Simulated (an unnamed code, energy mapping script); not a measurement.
# MnO in the rock-salt structure: exchange couplings from total energies, part 2 of 3

Aim: the exchange couplings of MnO in the rock-salt structure from the energies of a few collinear orders, and the ordering temperature that they give.

r²SCAN with U = 1.4 eV on Mn d, ortho-atomic projectors; plane waves, U on orthogonalised atomic orbitals unless named otherwise, collinear spin, no spin–orbit coupling.

So far. Step 4 (Run 1 (parallel; cell A, 4 atoms)): The run ends ferromagnetic.

## Step 5: Compensated +− start in cell A (4 atoms)

This order reverses 8 of the 12 neighbours at 3.21 Å, 0 of the 6 neighbours at 4.55 Å and 16 of the 24 neighbours at 5.57 Å, counted for an average magnetic atom.

The input, input.yaml:

```yaml
crystal:
  lattice:
    - [0.0, -2.273075581, -2.273075581]
    - [0.0, 2.273075581, -2.273075581]
    - [4.546151162, 0.0, 0.0]
  atoms:
    - { symbol: Mn, position: [0.5, 0.5, 0.5], spin: 4.5 }
    - { symbol: Mn, position: [0.0, 0.0, 0.0], spin: -4.5 }
    - { symbol: O, position: [0.5, 0.5, 0.0] }
    - { symbol: O, position: [0.0, 0.0, 0.5] }
magnetization:
  spin_polarized: true
kpoints:
  mp_grid: { grid: [11, 11, 8] }
hamiltonian:
  xc: r2scan
  hubbard:
    sites:
      - { species: Mn, l: d, u_eff: 1.4 }
      - { site: 0, l: d, u_eff: 1.4, starting_ns: [{ spin: up, occupation_matrix: mn1_major }, { spin: down, occupation_matrix: mn1_minor }] }
      - { site: 1, l: d, u_eff: 1.4, starting_ns: [{ spin: up, occupation_matrix: mn1_minor }, { spin: down, occupation_matrix: mn1_major }] }
    projectors: ortho-atomic
    occupation_matrices:
      mn1_major:
        matrix:
          - [0.995, 0.0, 0.0, 0.0, 0.0]
          - [0.0, 0.999, 0.0, 0.0, 0.0]
          - [0.0, 0.0, 0.999, 0.0, 0.0]
          - [0.0, 0.0, 0.0, 0.995, 0.0]
          - [0.0, 0.0, 0.0, 0.0, 0.999]
      mn1_minor:
        matrix:
          - [0.094, 0.0, 0.0, 0.0, 0.0]
          - [0.0, 0.032, 0.0, 0.0, 0.0]
          - [0.0, 0.0, 0.032, 0.0, 0.0]
          - [0.0, 0.0, 0.0, 0.094, 0.0]
          - [0.0, 0.0, 0.0, 0.0, 0.032]
scf:
  occupations: { method: fermi_dirac, width: 0.03 }
output:
  eigenvalues: true
  write_density: true
  write_potential: true
  elf: true
  volumetric_format: npy
```

Run with:

```sh
dft run input.yaml --threads 4 --pin off --max-ram 8192MiB --backend cpu --events-out ev --progress --plain --runs-dir out
```

Numbers of over 12 decimals in the logs are rounded to 6 here.

The log of the run:

```text
[...]
Crystal: 4 atoms, lattice volume = 46.979 Å³
Basis set: ecut = 500 eV, 1197 PW (Γ), exchange–correlation on 96×96×144 points (64 copies of the dense FFT grid, shifted against one another)
Bands: 31, of which v1, the nominal top of the filled ones, is band 21 counted from 1 (20 counted from 0)
Symmetry: 16 space group operations
[...]
k-points: 105 of 968
[...]
Starting moments: Σ|m| = 9 μB on 2 of 4 sites
Starting magnetic order: antiferromagnet; a translation exchanges its spin sublattices: spin-degenerate at every k-point
[...]
SCF iter   1: F=—  HF=-8947.205123 eV  |F-HF|=—  |Δ(HF+E_count)|=         —  Δρ=1.00e-1 (↑1.00e-1 ↓1.00e-1)  dr2=1.41e1  dr2_τ=7.48e-2  dr2_m=4.37e-1  M=0.000 μB ∫|m|=9.221 μB  β_m=1.00  ethr=3.10e-3  ⟨swp⟩=4.3  Hψ=11543  notcnv=0
[...]
SCF iter  13: F=-8946.788386 eV  HF=-8946.788386 eV  |F-HF|=1.90e-8  |Δ(HF+E_count)|=   9.99e-7  Δρ=1.21e-6 (↑1.21e-6 ↓1.21e-6)  dr2=1.42e-10  dr2_τ=3.94e-11  dr2_m=5.52e-10  M=0.000 μB ∫|m|=9.701 μB  ethr=6.93e-12  ⟨swp⟩=4.8  Hψ=10102  notcnv=0
SCF 1 converged in 13 iterations: F = -8946.788386 eV  dr2 = 1.42e-10
[...]
SCF converged after 13 iterations
Magnetization: 0.0000 μB (21.0000 up, 21.0000 down)
Absolute magnetization: 9.7012 μB (∫|ρ↑−ρ↓|, with the PAW one-centre terms)
[...]
Per-site moments (μB) at R_I (Å): [(4.337400, 0.937644), (-4.337400, 0.937644), (-0.069364, 0.937644), (0.069364, 0.937644)]
Free energy (F): -8946.788386 eV
[...]
Internal energy: -8946.788386 eV  (E = F + TS)
E sigma→0 (E₀):  -8946.788386 eV
Entropy (-TS):   -0.000000 eV (-0.000 meV/atom)
Fermi energy:    11.955804 eV
[...]
--- Specified on-site occupations, and those of the state reported ---
  electrons in the specified blocks: 10.5420 specified, 10.5300 found
[...]
--- Band table (eV; the first three rows and the last of 210) ---
  k-point 0 ↑: bands = [... 17 lower, 8.4103, 8.7910, 8.7970, 8.7970, 12.3070, 13.7593, 15.3759, 15.3759, ... 6 higher]
  k-point 1 ↑: bands = [... 17 lower, 8.2539, 8.8799, 8.8799, 9.0796, 12.6936, 13.7505, 15.4058, 15.4090, ... 6 higher]
  k-point 2 ↑: bands = [... 17 lower, 8.2554, 9.0564, 9.0564, 9.3349, 13.5843, 13.7290, 15.4020, 15.4899, ... 6 higher]
  k-point 104 ↓: bands = [... 17 lower, 8.7559, 8.7622, 8.7849, 10.3029, 14.9122, 14.9348, 15.7618, 16.1670, ... 6 higher]
Occupation matrices written to <dir>
```

Elapsed: 7.9 s, on 4 threads of Arm Neoverse V1, shared host; peak memory 0.66 GiB.

Spin moment in the sphere by atom:

```csv
atom,spin moment in the sphere (μB)
Mn1,4.34
Mn2,-4.34
O3,-0.07
O4,0.07
```

The run ends antiferromagnetic, 27.53 meV a magnetic atom below the parallel order of its cell.

Spin density in the ac plane of the conventional cell at fractional y = 0.000, with atoms of Mn and O within 0.2 Å of it.

Ten even steps from '_' (-8.3 e/Å³) to '@' (8.2 e/Å³), each cell a mean:
```
..--====++++++++++++======::
========++++++++++++========
========++++++++++++========
======++++++++++++++++======
++++++++++++++++++++++++++++
====++++++++**##++++++++====
======++++++%%@@##++++++====
======++++++##%%**++++++====
====++++++++++++++++++++++==
++==++++++++++++++++++++++++
========++++++++++++++======
========++++++++++++========
::======++++++++++++======--
__::====++++++++++++======..
```
Columns run along a (4.5 Å), rows up along c (4.5 Å), edges of the conventional cell, whose origin can differ from the input's. Atoms in or near the plane, at fractional coordinates: Mn at (0.50, 0.50), Mn at (0.00, 0.00), O at (0.00, 0.50), O at (0.50, 0.00).

ELF in the ac plane of the conventional cell at fractional y = 0.000, with atoms of Mn and O within 0.2 Å of it. It is the smooth field of the valence electrons, not physical close to the nuclei.

Ten even steps from '0' (0.08) to '9' (0.87), each cell a mean:
```
97305976882158
64104899861025
10001456530001
22100000000012
87510133200368
89720477620588
48821699830586
68821589730587
98610256410489
55200011000145
00000122210000
32003688751013
86205888972047
98305964882169
```
Columns run along a (4.5 Å), rows up along c (4.5 Å), edges of the conventional cell, whose origin can differ from the input's. Atoms in or near the plane, at fractional coordinates: Mn at (0.50, 0.50), Mn at (0.00, 0.00), O at (0.00, 0.50), O at (0.50, 0.00).

## Step 6: Order 3: parallel, cell B of 4 atoms

The parallel order again, as the reference for this cell.

This run holds the same structure in another cell (c 4.546 → 5.568 Å, α 90.0 → 73.2°, β 90.0 → 73.2°, γ 90.0 → 60.0°).

The input, input.yaml:

```yaml
crystal:
  lattice:
    - [0.0, -2.273075581, -2.273075581]
    - [-2.273075581, 0.0, -2.273075581]
    - [2.273075581, 2.273075581, -4.546151162]
  atoms:
    - { symbol: Mn, position: [0.5, 0.5, 0.5], spin: 4.5 }
    - { symbol: Mn, position: [0.0, 0.0, 0.0], spin: 4.5 }
    - { symbol: O, position: [0.75, 0.75, 0.75] }
    - { symbol: O, position: [0.25, 0.25, 0.25] }
magnetization:
  spin_polarized: true
kpoints:
  mp_grid: { grid: [13, 13, 13] }
hamiltonian:
  xc: r2scan
  hubbard:
    sites:
      - { species: Mn, l: d, u_eff: 1.4 }
      - { site: 0, l: d, u_eff: 1.4, starting_ns: [{ spin: up, occupation_matrix: mn1_major }, { spin: down, occupation_matrix: mn1_minor }] }
      - { site: 1, l: d, u_eff: 1.4, starting_ns: [{ spin: up, occupation_matrix: mn1_major }, { spin: down, occupation_matrix: mn1_minor }] }
    projectors: ortho-atomic
    occupation_matrices:
      mn1_major:
        matrix:
          - [0.995, 0.0, 0.0, 0.0, 0.0]
          - [0.0, 0.999, 0.0, 0.0, 0.0]
          - [0.0, 0.0, 0.999, 0.0, 0.0]
          - [0.0, 0.0, 0.0, 0.995, 0.0]
          - [0.0, 0.0, 0.0, 0.0, 0.999]
      mn1_minor:
        matrix:
          - [0.094, 0.0, 0.0, 0.0, 0.0]
          - [0.0, 0.032, 0.0, 0.0, 0.0]
          - [0.0, 0.0, 0.032, 0.0, 0.0]
          - [0.0, 0.0, 0.0, 0.094, 0.0]
          - [0.0, 0.0, 0.0, 0.0, 0.032]
scf:
  occupations: { method: fermi_dirac, width: 0.03 }
output:
  eigenvalues: true
```

The log of the run:

```text
[...]
Crystal: 4 atoms, lattice volume = 46.979 Å³
Basis set: ecut = 500 eV, 1189 PW (Γ), exchange–correlation on 96×96×180 points (64 copies of the dense FFT grid, shifted against one another)
Bands: 31, of which v1, the nominal top of the filled ones, is band 21 counted from 1 (20 counted from 0)
Symmetry: 24 space group operations
[...]
k-points: 231 of 2197
[...]
k-point 0 ↑: bands = [... 17 lower, 8.1446, 8.4405, 8.4405, 8.5676, 8.5676, 8.5676, 9.1391, 11.4769, ... 6 higher]
  k-point 1 ↑: bands = [... 17 lower, 7.9863, 8.4297, 8.4297, 8.5215, 8.7534, 8.7534, 9.1193, 11.4505, ... 6 higher]
  k-point 2 ↑: bands = [... 17 lower, 7.8420, 8.3984, 8.3984, 8.4427, 9.0629, 9.0659, 9.0659, 11.3724, ... 6 higher]
  k-point 230 ↓: bands = [... 17 lower, 14.7271, 15.6043, 15.7176, 15.9993, 16.0561, 16.1022, 16.1301, 16.7212, ... 6 higher]
Occupation matrices written to <dir>
[key lines of the parts left out:]
SCF converged after 13 iterations
Magnetization: 10.0000 μB (26.0000 up, 16.0000 down)
Free energy (F): -8946.733335 eV
Fermi energy:    11.616113 eV
```

It took 25 s on 4 threads; peak memory 0.99 GiB.

The run ends ferromagnetic. For each magnetic atom its energy differs from the parallel run of the first cell by 0.00 meV, an error that one common reference would have brought in.

## Step 7: Compensated +− start in cell B (4 atoms)

This order reverses 6 of the 12 neighbours at 3.21 Å, 6 of the 6 neighbours at 4.55 Å and 12 of the 24 neighbours at 5.57 Å, counted for an average magnetic atom.

Edit input.yaml of step 6 so:

```diff
@@ -7,3 +7,3 @@
     - { symbol: Mn, position: [0.5, 0.5, 0.5], spin: 4.5 }
-    - { symbol: Mn, position: [0.0, 0.0, 0.0], spin: 4.5 }
+    - { symbol: Mn, position: [0.0, 0.0, 0.0], spin: -4.5 }
     - { symbol: O, position: [0.75, 0.75, 0.75] }
@@ -20,3 +20,3 @@
       - { site: 0, l: d, u_eff: 1.4, starting_ns: [{ spin: up, occupation_matrix: mn1_major }, { spin: down, occupation_matrix: mn1_minor }] }
-      - { site: 1, l: d, u_eff: 1.4, starting_ns: [{ spin: up, occupation_matrix: mn1_major }, { spin: down, occupation_matrix: mn1_minor }] }
+      - { site: 1, l: d, u_eff: 1.4, starting_ns: [{ spin: up, occupation_matrix: mn1_minor }, { spin: down, occupation_matrix: mn1_major }] }
     projectors: ortho-atomic
```

The log of the run:

```text
[...]
Crystal: 4 atoms, lattice volume = 46.979 Å³
Basis set: ecut = 500 eV, 1189 PW (Γ), exchange–correlation on 96×96×180 points (64 copies of the dense FFT grid, shifted against one another)
Bands: 31, of which v1, the nominal top of the filled ones, is band 21 counted from 1 (20 counted from 0)
Symmetry: 12 space group operations
[...]
k-points: 231 of 2197
[...]
k-point 1 ↑: bands = [... 17 lower, 8.7116, 8.7444, 10.1121, 10.1121, 12.5064, 15.0669, 15.1778, 15.1778, ... 6 higher]
  k-point 2 ↑: bands = [... 17 lower, 8.5965, 8.7221, 10.2151, 10.2151, 12.7995, 14.9948, 15.1703, 15.1703, ... 6 higher]
  k-point 230 ↓: bands = [... 17 lower, 8.8109, 8.8321, 10.1157, 10.2782, 15.2542, 15.2774, 15.6364, 16.2254, ... 6 higher]
Occupation matrices written to <dir>
[key lines of the parts left out:]
SCF converged after 13 iterations
Magnetization: 0.0000 μB (21.0000 up, 21.0000 down)
Free energy (F): -8946.838704 eV
Fermi energy:    11.533853 eV
```

Wall time 24 s (4 threads); peak memory 1 GiB; 95 s of CPU time.

The run ends antiferromagnetic, 52.70 meV a magnetic atom below the parallel order of its cell.

## Step 8: Order 5: parallel, cell C of 6 atoms

The parallel order again, as the reference for this cell.

The input, input.yaml:

```yaml
crystal:
  lattice:
    - [0.0, -2.273075581, -2.273075581]
    - [-4.546151162, 0.0, 0.0]
    - [2.273075581, 4.546151162, -2.273075581]
  atoms:
    - { symbol: Mn, position: [0.666666667, 0.666666667, 0.333333333], spin: 4.5 }
    - { symbol: Mn, position: [0.333333333, 0.333333333, 0.666666667], spin: 4.5 }
    - { symbol: Mn, position: [0.0, 0.0, 0.0], spin: 4.5 }
    - { symbol: O, position: [0.666666667, 0.166666667, 0.333333333] }
    - { symbol: O, position: [0.333333333, 0.833333333, 0.666666667] }
    - { symbol: O, position: [0.0, 0.5, 0.0] }
magnetization:
  spin_polarized: true
kpoints:
  mp_grid: { grid: [12, 12, 12] }
hamiltonian:
  xc: r2scan
  hubbard:
    sites:
      - { species: Mn, l: d, u_eff: 1.4 }
      - { site: 0, l: d, u_eff: 1.4, starting_ns: [{ spin: up, occupation_matrix: mn1_major }, { spin: down, occupation_matrix: mn1_minor }] }
      - { site: 1, l: d, u_eff: 1.4, starting_ns: [{ spin: up, occupation_matrix: mn1_major }, { spin: down, occupation_matrix: mn1_minor }] }
      - { site: 2, l: d, u_eff: 1.4, starting_ns: [{ spin: up, occupation_matrix: mn1_major }, { spin: down, occupation_matrix: mn1_minor }] }
    projectors: ortho-atomic
    occupation_matrices:
      mn1_major:
        matrix:
          - [0.995, 0.0, 0.0, 0.0, 0.0]
          - [0.0, 0.999, 0.0, 0.0, 0.0]
          - [0.0, 0.0, 0.999, 0.0, 0.0]
          - [0.0, 0.0, 0.0, 0.995, 0.0]
          - [0.0, 0.0, 0.0, 0.0, 0.999]
      mn1_minor:
        matrix:
          - [0.094, 0.0, 0.0, 0.0, 0.0]
          - [0.0, 0.032, 0.0, 0.0, 0.0]
          - [0.0, 0.0, 0.032, 0.0, 0.0]
          - [0.0, 0.0, 0.0, 0.094, 0.0]
          - [0.0, 0.0, 0.0, 0.0, 0.032]
scf:
  occupations: { method: fermi_dirac, width: 0.03 }
output:
  eigenvalues: true
```

The log of the run:

```text
[...]
Crystal: 6 atoms, lattice volume = 70.468 Å³
Basis set: ecut = 500 eV, 1805 PW (Γ), exchange–correlation on 96×144×180 points (64 copies of the dense FFT grid, shifted against one another)
Bands: 46, of which v1, the nominal top of the filled ones, is band 32 counted from 1 (31 counted from 0)
Symmetry: 24 space group operations
[...]
k-points: 280 of 1728
[...]
k-point 0 ↑: bands = [... 28 lower, 8.4429, 8.4429, 8.5676, 8.5676, 8.5676, 9.0593, 9.0593, 9.3572, ... 10 higher]
  k-point 1 ↑: bands = [... 28 lower, 8.3748, 8.5049, 8.6139, 8.6272, 8.8759, 8.9661, 9.1414, 9.3138, ... 10 higher]
  k-point 2 ↑: bands = [... 28 lower, 8.4534, 8.5571, 8.7129, 8.7232, 8.8711, 9.2041, 9.2383, 9.3342, ... 10 higher]
  k-point 279 ↓: bands = [... 28 lower, 15.5037, 15.5037, 15.8242, 15.8911, 15.8911, 16.2582, 16.5482, 16.5482, ... 10 higher]
Occupation matrices written to <dir>
[key lines of the parts left out:]
SCF converged after 16 iterations
Magnetization: 15.0000 μB (39.0000 up, 24.0000 down)
Free energy (F): -13420.100003 eV
Fermi energy:    11.619958 eV
```

Elapsed: 84 s, on 4 threads; peak memory 2 GiB.

The run ends ferromagnetic. For each magnetic atom its energy differs from the parallel run of the first cell by 0.00 meV, an error that one common reference would have brought in.

## Step 9: Uncompensated ++− start in cell C (6 atoms)

This order reverses 6.67 of the 12 neighbours at 3.21 Å, 2.67 of the 6 neighbours at 4.55 Å and 8 of the 24 neighbours at 5.57 Å, counted for an average magnetic atom.

Edit input.yaml of step 8 so:

```diff
@@ -8,3 +8,3 @@
     - { symbol: Mn, position: [0.333333333, 0.333333333, 0.666666667], spin: 4.5 }
-    - { symbol: Mn, position: [0.0, 0.0, 0.0], spin: 4.5 }
+    - { symbol: Mn, position: [0.0, 0.0, 0.0], spin: -4.5 }
     - { symbol: O, position: [0.666666667, 0.166666667, 0.333333333] }
@@ -23,3 +23,3 @@
       - { site: 1, l: d, u_eff: 1.4, starting_ns: [{ spin: up, occupation_matrix: mn1_major }, { spin: down, occupation_matrix: mn1_minor }] }
-      - { site: 2, l: d, u_eff: 1.4, starting_ns: [{ spin: up, occupation_matrix: mn1_major }, { spin: down, occupation_matrix: mn1_minor }] }
+      - { site: 2, l: d, u_eff: 1.4, starting_ns: [{ spin: up, occupation_matrix: mn1_minor }, { spin: down, occupation_matrix: mn1_major }] }
     projectors: ortho-atomic
```

The log of the run:

```text
[...]
Crystal: 6 atoms, lattice volume = 70.468 Å³
Basis set: ecut = 500 eV, 1805 PW (Γ), exchange–correlation on 96×144×180 points (64 copies of the dense FFT grid, shifted against one another)
Bands: 46, of which v1, the nominal top of the filled ones, is band 32 counted from 1 (31 counted from 0)
Symmetry: 8 space group operations
[...]
k-points: 280 of 1728
[...]
k-point 1 ↑: bands = [... 28 lower, 8.7472, 8.8161, 9.1071, 9.3546, 9.4124, 10.8471, 12.2634, 14.6072, ... 10 higher]
  k-point 2 ↑: bands = [... 28 lower, 8.8396, 8.9024, 9.1238, 9.2990, 9.6345, 10.8212, 12.6771, 14.6271, ... 10 higher]
  k-point 279 ↓: bands = [... 28 lower, 11.0120, 15.0762, 15.1197, 15.3866, 15.4526, 15.8242, 16.0654, 16.0931, ... 10 higher]
Occupation matrices written to <dir>
[key lines of the parts left out:]
SCF converged after 16 iterations
Magnetization: 5.0000 μB (34.0000 up, 29.0000 down)
Free energy (F): -13420.218725 eV
Fermi energy:    11.748519 eV
```

Wall time 85 s (4 threads); peak memory 2 GiB; 5.5 min of CPU time.

The run ends ferrimagnetic, 39.58 meV a magnetic atom below the parallel order of its cell.

## Step 10: Order 7: parallel, cell D of 6 atoms

The parallel order again, as the reference for this cell.

This run holds the same structure in another cell (b 4.546 → 3.215 Å, c 5.568 → 7.188 Å, α 114.1 → 102.9°, β 106.8 → 102.9°).

The input, input.yaml:

```yaml
crystal:
  lattice:
    - [0.0, 2.273075581, 2.273075581]
    - [0.0, 2.273075581, -2.273075581]
    - [-6.819226743, -2.273075581, 0.0]
  atoms:
    - { symbol: Mn, position: [0.0, 0.0, 0.0], spin: 4.5 }
    - { symbol: Mn, position: [0.333333333, 0.333333333, 0.666666667], spin: 4.5 }
    - { symbol: Mn, position: [0.666666667, 0.666666667, 0.333333333], spin: 4.5 }
    - { symbol: O, position: [0.833333333, 0.833333333, 0.666666667] }
    - { symbol: O, position: [0.166666667, 0.166666667, 0.333333333] }
    - { symbol: O, position: [0.5, 0.5, 0.0] }
magnetization:
  spin_polarized: true
kpoints:
  mp_grid: { grid: [12, 12, 12] }
hamiltonian:
  xc: r2scan
  hubbard:
    sites:
      - { species: Mn, l: d, u_eff: 1.4 }
      - { site: 0, l: d, u_eff: 1.4, starting_ns: [{ spin: up, occupation_matrix: mn1_major }, { spin: down, occupation_matrix: mn1_minor }] }
      - { site: 1, l: d, u_eff: 1.4, starting_ns: [{ spin: up, occupation_matrix: mn1_major }, { spin: down, occupation_matrix: mn1_minor }] }
      - { site: 2, l: d, u_eff: 1.4, starting_ns: [{ spin: up, occupation_matrix: mn1_major }, { spin: down, occupation_matrix: mn1_minor }] }
    projectors: ortho-atomic
    occupation_matrices:
      mn1_major:
        matrix:
          - [0.995, 0.0, 0.0, 0.0, 0.0]
          - [0.0, 0.999, 0.0, 0.0, 0.0]
          - [0.0, 0.0, 0.999, 0.0, 0.0]
          - [0.0, 0.0, 0.0, 0.995, 0.0]
          - [0.0, 0.0, 0.0, 0.0, 0.999]
      mn1_minor:
        matrix:
          - [0.094, 0.0, 0.0, 0.0, 0.0]
          - [0.0, 0.032, 0.0, 0.0, 0.0]
          - [0.0, 0.0, 0.032, 0.0, 0.0]
          - [0.0, 0.0, 0.0, 0.094, 0.0]
          - [0.0, 0.0, 0.0, 0.0, 0.032]
scf:
  occupations: { method: fermi_dirac, width: 0.03 }
output:
  eigenvalues: true
```

The log of the run:

```text
[...]
Crystal: 6 atoms, lattice volume = 70.468 Å³
Basis set: ecut = 500 eV, 1793 PW (Γ), exchange–correlation on 96×96×216 points (64 copies of the dense FFT grid, shifted against one another)
Bands: 46, of which v1, the nominal top of the filled ones, is band 32 counted from 1 (31 counted from 0)
Symmetry: 48 space group operations
[...]
k-points: 163 of 1728
[...]
k-point 0 ↑: bands = [... 28 lower, 8.4040, 8.4040, 8.5676, 8.5676, 8.5676, 9.0249, 9.0249, 9.0249, ... 10 higher]
  k-point 1 ↑: bands = [... 28 lower, 8.3763, 8.4292, 8.5917, 8.5917, 8.7425, 8.9549, 8.9549, 9.0786, ... 10 higher]
  k-point 2 ↑: bands = [... 28 lower, 8.3469, 8.4509, 8.6558, 8.6558, 8.8752, 8.8752, 8.9721, 9.1118, ... 10 higher]
  k-point 162 ↓: bands = [... 28 lower, 15.7843, 15.7843, 15.8241, 16.0090, 16.0090, 16.1332, 16.1332, 16.2569, ... 10 higher]
Occupation matrices written to <dir>
[key lines of the parts left out:]
SCF converged after 14 iterations
Magnetization: 15.0000 μB (39.0000 up, 24.0000 down)
Free energy (F): -13420.100024 eV
Fermi energy:    11.619317 eV
```

Wall time 44 s (4 threads); peak memory 1.3 GiB; 2.8 min of CPU time.

The run ends ferromagnetic. For each magnetic atom its energy differs from the parallel run of the first cell by 0.00 meV, an error that one common reference would have brought in.

(Continued in part 3 of 3.)

[Logs and program files are shortened in this print: banners, set-up blocks, solver, clock and traceback lines can be left out without a mark of their own.]

[Logs are printed without paths, hosts, clocks, repeated set-up lines and the standing remarks that a program may print on its own settings, such as how far it seeks lower states.]

[Hosts, paths, dates, database ids (printed as entryN), source tags and the programs' standing remarks are cut or masked in the printed files.]

[Where a cell is said to come from a database of computed structures, the database is the Materials Project.]
